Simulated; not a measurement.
# SiS2 (model cell, started as fluorite): phonon inputs changed, part 2 of 2

Which inputs matter for the phonons of SiS2 (model cell, started as fluorite), and which break the run?

DFT PBEsol, scalar-relativistic, plane waves, PAW.

So far, highest frequency on the path or at a solved wavevector (cm⁻¹): step 3 (the dispersion) 223.

The structure was built from a prototype and need not be the compound's stable phase.

### Step 5. Test: a typed displacement of 0.01 Å

The change under test: a typed displacement of 0.01 Å. A short step drowns in force noise and a long one picks up anharmonic terms. Against the base run the input also has finite displacements, to which this key belongs, in place of linear response, in a 2×2×2 supercell.

Contents of input.yaml:

```yaml
crystal:
  lattice:
    - [0.0, 2.9201004363, 2.9201004363]
    - [2.9201004363, 0.0, 2.9201004363]
    - [2.9201004363, 2.9201004363, 0.0]
  atoms:
    - { symbol: Si, position: [0.0, 0.0, 0.0] }
    - { symbol: S, position: [0.25, 0.25, 0.25] }
    - { symbol: S, position: [0.75, 0.75, 0.75] }
kpoints:
  mp_grid: { grid: [12, 12, 12] }
hamiltonian:
  xc: pbesol
scf:
  occupations: { method: methfessel_paxton, width: 0.15 }
output:
  eigenvalues: true
phonons:
  method: fd
  supercell: [2, 2, 2]
  temperatures: { t_max: 1000, t_step: 50 }
  qpath:
    path:
      - [[0.0, 0.0, 0.0], [0.5, 0.0, 0.5], [0.625, 0.25, 0.625]]
      - [[0.375, 0.375, 0.75], [0.0, 0.0, 0.0], [0.5, 0.5, 0.5], [0.5, 0.25, 0.75], [0.5, 0.0, 0.5]]
    npoints: 10
  amplitude: 0.01
```

On the command line:

```console
dft run input.yaml --threads 4 --pin off --max-ram 7168MiB --backend cpu --events-out ev --progress --plain --runs-dir out
```

Numbers of over 12 decimals in the logs are rounded to 6 here.

Output:

```text
[...]
Crystal: 24 atoms, lattice volume = 398.395 Å³
Basis set: ecut = 420 eV, 7799 PW (Γ), exchange–correlation on 120×120×120 points (8 copies of the dense FFT grid, shifted against one another)
Bands: 81, of which v1, the nominal top of the filled ones, is band 64 counted from 1 (63 counted from 0)
Symmetry: 384 space group operations
k-points: 16 of 216
[...]
SCF iter   1: F=—  HF=-19123.406600 eV  |F-HF|=—  |Δ(HF+E_count)|=         —  Δρ=7.31e-8  dr2=2.85e-11  ethr=7.81e-12  ⟨swp⟩=3.0  Hψ=3364  notcnv=0
[...]
SCF iter   2: F=-19123.406600 eV  HF=-19123.406600 eV  |F-HF|=7.28e-12  |Δ(HF+E_count)|=  1.46e-11  S|Δr|=    0.00e0  Δρ=4.00e-8  dr2=7.98e-12  ethr=1.00e-12  ⟨swp⟩=3.0  Hψ=3027  notcnv=0
SCF 1 converged in 2 iterations: F = -19123.406600 eV  dr2 = 7.98e-12
[...]
Crystal: 3 atoms, lattice volume = 49.799 Å³
Basis set: ecut = 420 eV, 941 PW (Γ), exchange–correlation on 60×60×60 points (8 copies of the dense FFT grid, shifted against one another)
Bands: 12, of which v1, the nominal top of the filled ones, is band 8 counted from 1 (7 counted from 0)
Symmetry: 48 space group operations
k-points: 72 of 1728
[...]
SCF iter   2: F=-2390.425825 eV  HF=-2390.425825 eV  |F-HF|=3.64e-12  |Δ(HF+E_count)|=   1.83e-6  S|Δr|=    0.00e0  Δρ=1.69e-7  dr2=8.44e-12  ethr=1.00e-12  ⟨swp⟩=5.9  Hψ=4238  notcnv=0
SCF 2 converged in 2 iterations: F = -2390.425825 eV  dr2 = 8.44e-12
[...]
Symmetry: 8 space group operations
k-points: 30 of 216 (time reversal used)
[...]
SCF iter   6: F=-19123.406574 eV  HF=-19123.406574 eV  |F-HF|=1.82e-11  |Δ(HF+E_count)|=  3.49e-10  S|Δr|=    0.00e0  Δρ=1.01e-7  dr2=6.66e-11  ethr=1.00e-12  ⟨swp⟩=3.4  Hψ=9672  notcnv=0
SCF 3 converged in 6 iterations: F = -19123.406574 eV  dr2 = 6.66e-11
[...]
Symmetry: 4 space group operations
k-points: 46 of 216 (time reversal used)
[...]
SCF iter   7: F=-19123.406571 eV  HF=-19123.406571 eV  |F-HF|=7.28e-12  |Δ(HF+E_count)|=  8.73e-11  S|Δr|=    0.00e0  Δρ=5.04e-8  dr2=2.86e-11  ethr=1.00e-12  ⟨swp⟩=4.3  Hψ=12331  notcnv=0
SCF 4 converged in 7 iterations: F = -19123.406571 eV  dr2 = 2.86e-11
[...]
SCF converged after 2 iterations
[...]
Free energy (F): -19123.406600 eV
[...]
Internal energy: -19123.400984 eV  (E = F + TS)
E sigma→0 (E₀):  -19123.405196 eV
Entropy (-TS):   -0.005616 eV (-0.234 meV/atom)
Fermi energy:    8.569182 eV
[...]
--- Band table (eV; the first three rows and the last of 16) ---
  k-point 0: bands = [... 60 lower, 8.6726, 8.6726, 8.6726, 8.6726, 8.6726, 9.8348, 9.8348, 9.8348, ... 13 higher]
  k-point 1: bands = [... 60 lower, 8.3589, 8.3589, 8.4802, 8.4802, 8.4802, 9.6428, 9.6428, 9.6428, ... 13 higher]
  k-point 2: bands = [... 60 lower, 7.7470, 7.9521, 7.9521, 7.9521, 8.9090, 9.0841, 9.0841, 9.0841, ... 13 higher]
  k-point 15: bands = [... 60 lower, 8.3915, 8.3915, 8.7539, 8.7539, 8.8116, 8.8116, 8.8710, 8.8710, ... 13 higher]
--- Phonons: 2 displaced members + reference (amplitude 0.01 Å, Σ member SCF iterations 13) ---
  symmetry images taken by strict's conditions (phonons.symmetry_images: auto; settled by no image being taken that strict refuses)
  ASR residual: 2.368e-4 → 0.000e0 eV/Å²; symmetrization residual: 7.350e-5 eV/Å²
  largest component of a force at the reference: 8.1e-18 eV/Å
  ASR residual per site (eV/Å²): 7.23e-5 2.37e-4 2.37e-4
  Γ frequencies (cm⁻¹): 0.00 0.00 0.00 100.54 100.54 100.54 216.48 216.48 216.48
[...]
```

Run time: 18 s. Hardware: 4 threads of AMD EPYC 9R45, shared host; peak memory 1.9 GiB.

This step gave:

| Property | Result |
| --- | --- |
| atoms in the supercell | 24 |
| sum-rule residual before enforcement | 2.37e-4 eV/Å² |
| lowest frequency on the path | -370.0 cm⁻¹ |
| highest frequency on the path or at a solved wavevector | 237.2 cm⁻¹ |

Patterns of degenerate modes are one choice out of their space. The modes at Γ (shares of kinetic energy by element, %):

```
mode  frequency (cm⁻¹)  symmetry  Si %  S %
   1               0.0  acoustic    30   70
   2               0.0  acoustic    30   70
   3               0.0  acoustic    30   70
   4             100.5       T1u    70   30
   5             100.5       T1u    70   30
   6             100.5       T1u    70   30
   7             216.5       T2g     0  100
   8             216.5       T2g     0  100
   9             216.5       T2g     0  100
```

With finite displacements and a typed displacement of 0.01 Å in place of linear response, the modes at Γ move by less than 0.1 cm⁻¹.

### Step 6. Test: SCF threshold 1e-07 eV

The change under test: SCF threshold 1e-07 eV. Left out, the threshold of a response run is 1e-10 eV or tighter, since second derivatives need a tighter ground state than energies do; the typed value is looser. Against the base run the input also has a 2×2×2 q mesh.

Edit input.yaml of step 5 so:

```diff
@@ -15,2 +15,3 @@
   occupations: { method: methfessel_paxton, width: 0.15 }
+  convergence: { dr2_threshold: 1.0e-07 }
 output:
@@ -18,4 +19,4 @@
 phonons:
-  method: fd
-  supercell: [2, 2, 2]
+  method: dfpt
+  qmesh: [2, 2, 2]
   temperatures: { t_max: 1000, t_step: 50 }
@@ -26,2 +27 @@
     npoints: 10
-  amplitude: 0.01
```

Output:

```text
[...]
Crystal: 3 atoms, lattice volume = 49.799 Å³
Basis set: ecut = 420 eV, 941 PW (Γ), exchange–correlation on 60×60×60 points (8 copies of the dense FFT grid, shifted against one another)
Bands: 12, of which v1, the nominal top of the filled ones, is band 8 counted from 1 (7 counted from 0)
Symmetry: 48 space group operations
k-points: 72 of 1728
[...]
SCF iter   1: F=—  HF=-2390.432629 eV  |F-HF|=—  |Δ(HF+E_count)|=         —  Δρ=5.95e-3  dr2=2.30e-2  ethr=1.77e-3  ⟨swp⟩=5.4  Hψ=5661  notcnv=0
[...]
SCF iter   6: F=-2390.425825 eV  HF=-2390.425825 eV  |F-HF|=7.39e-8  |Δ(HF+E_count)|=   3.15e-6  S|Δr|=    0.00e0  Δρ=9.62e-6  dr2=4.44e-8  ethr=6.25e-10  ⟨swp⟩=6.9  Hψ=5892  notcnv=0
SCF 1 converged in 6 iterations: F = -2390.425825 eV  dr2 = 4.44e-8
[...]
SCF iter   2: F=-2390.425825 eV  HF=-2390.425825 eV  |F-HF|=3.79e-8  |Δ(HF+E_count)|=   3.79e-8  S|Δr|=    0.00e0  Δρ=6.19e-6  dr2=1.83e-8  ethr=2.71e-10  ⟨swp⟩=4.3  Hψ=3236  notcnv=0
SCF 2 converged in 2 iterations: F = -2390.425825 eV  dr2 = 1.83e-8
[...]
SCF converged after 6 iterations
[...]
Free energy (F): -2390.425825 eV
[...]
Internal energy: -2390.425124 eV  (E = F + TS)
E sigma→0 (E₀):  -2390.425650 eV
Entropy (-TS):   -0.000701 eV (-0.234 meV/atom)
Fermi energy:    8.569247 eV
[...]
--- Band table (eV; the first three rows and the last of 72) ---
  k-point 0: bands = [... 4 lower, 4.1302, 6.2931, 6.2931, 6.2931, 6.4135, 10.1726, 10.1726, 10.1726]
  k-point 1: bands = [... 4 lower, 4.0982, 5.4093, 6.2471, 6.2471, 7.6639, 10.1880, 10.1880, 10.2115]
  k-point 2: bands = [... 4 lower, 4.0256, 5.0988, 6.0838, 6.0838, 8.9090, 10.3675, 10.3675, 10.5676]
  k-point 71: bands = [... 4 lower, 4.7236, 4.7236, 8.5382, 8.9479, 9.4514, 11.0322, 13.9885, 13.9885]
[...]
ASR residual: 3.662e-3 → 0.000e0 eV/Å²; symmetrization residual: 6.716e-8 eV/Å²
  ASR residual per site (eV/Å²): 1.81e-3 3.66e-3 3.66e-3
  Γ frequencies (cm⁻¹): 0.00 0.00 0.00 100.52 100.52 100.52 216.49 216.49 216.49
--- Phonons (arbitrary-q DFPT): 3 irreducible q on the 2×2×2 mesh ---
[...]
interpolated dispersion: 62 rows × 9 modes
[...]
```

It took 15 s on 4 threads; peak memory 1 GiB.

This step gave:

* sum-rule residual before enforcement: 0.003662 eV/Å²
* lowest frequency on the path: -370.1 cm⁻¹
* highest frequency on the path or at a solved wavevector: 237.3 cm⁻¹

Frequencies (cm⁻¹) solved at each irreducible wavevector; negative means imaginary. Frequencies by wavevector, by row:

```
q in reciprocal lattice units  star  mode 1  mode 2  mode 3  mode 4  mode 5  mode 6  mode 7  mode 8  mode 9
                        0 0 0     1       0       0       0   100.5   100.5   100.5   216.5   216.5   216.5
                     0 0 -0.5     4  -149.8   -12.4   -12.4    89.2    98.5    98.5   162.2   162.2   164.1
                  0 -0.5 -0.5     3  -370.1  -141.2  -141.2   -85.2   -85.2   110.3   200.2   200.2   223.2
```

Patterns of degenerate modes are one choice out of their space. Modes at Γ, with each element's share of the kinetic energy:

```
mode  frequency (cm⁻¹)  symmetry  Si %  S %
   1               0.0  acoustic    30   70
   2               0.0  acoustic    30   70
   3               0.0  acoustic    30   70
   4             100.5       T1u    70   30
   5             100.5       T1u    70   30
   6             100.5       T1u    70   30
   7             216.5       T2g     0  100
   8             216.5       T2g     0  100
   9             216.5       T2g     0  100
```

With SCF threshold 1e-07 eV the modes at Γ move by less than 0.1 cm⁻¹.

### Step 7. Outcome

- highest optical mode at the zone centre (no LO-TO term), base: 216 cm⁻¹
- lowest optical zone-centre mode, base: 101 cm⁻¹
- highest optical mode at the zone centre (no LO-TO term), a typed displacement of 0.01 Å: 216 cm⁻¹
- lowest optical zone-centre mode, a typed displacement of 0.01 Å: 101 cm⁻¹
- highest optical mode at the zone centre (no LO-TO term), SCF threshold 1e-07 eV: 216 cm⁻¹
- lowest optical zone-centre mode, SCF threshold 1e-07 eV: 101 cm⁻¹

In words: Of the tests that ran, the largest move (246.2 cm⁻¹) comes with a larger cell. With a larger cell the modes at Γ move by up to 246.2 cm⁻¹, and the result is not to be trusted. With finite displacements and a typed displacement of 0.01 Å in place of linear response, the modes at Γ move by less than 0.1 cm⁻¹. With SCF threshold 1e-07 eV the modes at Γ move by less than 0.1 cm⁻¹. The base run itself has imaginary modes: it ran to its end, but the structure is not a minimum. With no gap, or one that is small against the smearing, the frequencies hang on the k mesh and the smearing, most of all near Kohn anomalies. A semilocal functional can close a gap that the real compound would have, so the metallic treatment may be an artefact of the level. The starting cell was built on a prototype and not taken from a measurement, so the phase need not exist. These are harmonic frequencies at zero temperature: anharmonic shifts, linewidths and thermal expansion are left out.

[Logs are printed without paths, hosts, clocks, repeated set-up lines and the standing remarks that a program may print on its own settings, such as how far it seeks lower states.]

[Hosts, paths, dates, database ids (printed as entryN), source tags and the programs' standing remarks are cut or masked in the printed files.]
